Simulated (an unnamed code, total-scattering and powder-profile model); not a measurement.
## What does this PDF say?

The sample is crystalline AlGa3C. G(r) = 4πr[ρ(r) − ρ₀] is calculated in real space: each pair gives a Gaussian of variance (Ui + Uj)(1 − δ₂/r² + Qbroad²r²) and weight bi bj/⟨b⟩², damped by exp(−(Qdamp r)²/2) and cut at Qmax. Settings: X-ray weights (bi = Z), Uiso Ga 0.0139, Al 0.018, C 0.0177 Å², Qmax 25 Å⁻¹, Qdamp 0.06 Å⁻¹, Qbroad 0.017 Å⁻¹, δ₂ 2.5 Å², r up to 12.0 Å.

```
r (Å)  G (Å⁻²)
 0.90    -0.72
 1.05    -0.84
 1.20    -0.96
 1.35    -1.08
 1.50    -1.20
 1.65    -1.31
 1.80    -1.41
 2.10    -0.38
 2.25    -0.88
 2.40    -1.77
 2.55    -1.96
 2.70    -1.21
 2.85     3.27
 3.00     9.07
 3.15     5.67
 3.30    -0.57
 3.45    -2.43
 3.60    -2.56
 3.75    -2.62
 3.90    -2.65
 4.05    -1.68
 4.35     0.55
 4.50    -1.48
 4.65    -2.08
 4.80    -1.70
 4.95    -0.45
 5.10     4.27
 5.25     7.63
 5.40     3.21
 5.55    -2.18
 5.70    -3.54
 5.85    -1.84
 6.00     0.85
 6.15     0.55
 6.30    -1.58
 6.60     1.09
 6.75     3.79
 6.90     1.47
 7.05    -2.45
 7.20    -3.34
 7.35    -2.36
 7.50    -2.26
 7.65    -2.16
 7.80     1.78
 7.95     7.66
 8.10     6.27
 8.25    -0.56
 8.40    -3.77
 8.55    -3.58
 8.85    -0.74
 9.00     2.66
 9.15     2.51
 9.30    -0.55
 9.45    -0.43
 9.60     0.68
 9.75    -0.50
 9.90    -0.88
10.05    -0.79
10.20    -2.07
10.35    -1.75
10.50    -0.20
10.65     1.28
10.80     5.45
11.10     0.88
11.25    -4.26
11.40    -4.25
11.55    -0.81
11.70     1.81
11.85    -0.12
12.00    -2.94
```

**Question.** Assign the peaks at low r and give the coordination.

| maximum (Å) | G (Å⁻²) | heaviest pairs near it |
| --- | --- | --- |
| 2.13 | -0.3 | Ga–C 2.141 Å, 2 per Ga on average |
| 3.03 | 9.3 | Ga–Ga 3.028 Å, 8 per Ga on average; Ga–Al 3.028 Å, 4 per Ga on average |
| 4.28 | 1.0 | Ga–Ga 4.282 Å, 6 per Ga on average |

Weights bi bj/⟨b⟩² an atom pair: Ga–Ga 1.92, Ga–Al 0.80, Ga–C 0.37, Al–Al 0.34, Al–C 0.16, C–C 0.07.

Below the shortest distance G follows −4πρ₀r with ρ₀ = 0.0637 Å⁻³, a slope of -0.800 Å⁻³. The cut at Qmax adds ripples of period 2π/Qmax = 0.25 Å.

The structure:

Space group Pm-3m (no. 221), a = 4.2817 Å.

| site | atom | x | y | z |
| --- | --- | --- | --- | --- |
| 3c | Ga | 1/2 | 0 | 1/2 |
| 1a | Al | 0 | 0 | 0 |
| 1b | C | 1/2 | 1/2 | 1/2 |

The structure is made up (other elements in a known structure type) and was relaxed with DFT (PBEsol) in that symmetry; it need not be stable.

Measured cost: 5.5 s on 4 threads of Arm Neoverse V1, shared host (unnamed code, cell relaxation, PBEsol, AlGa3C, 5 atoms, k-mesh 7×7×7, cutoff 420 eV).

[Logs are printed without paths, hosts, clocks, repeated set-up lines and the standing remarks that a program may print on its own settings, such as how far it seeks lower states.]

[A formula made up here can match a known compound.]
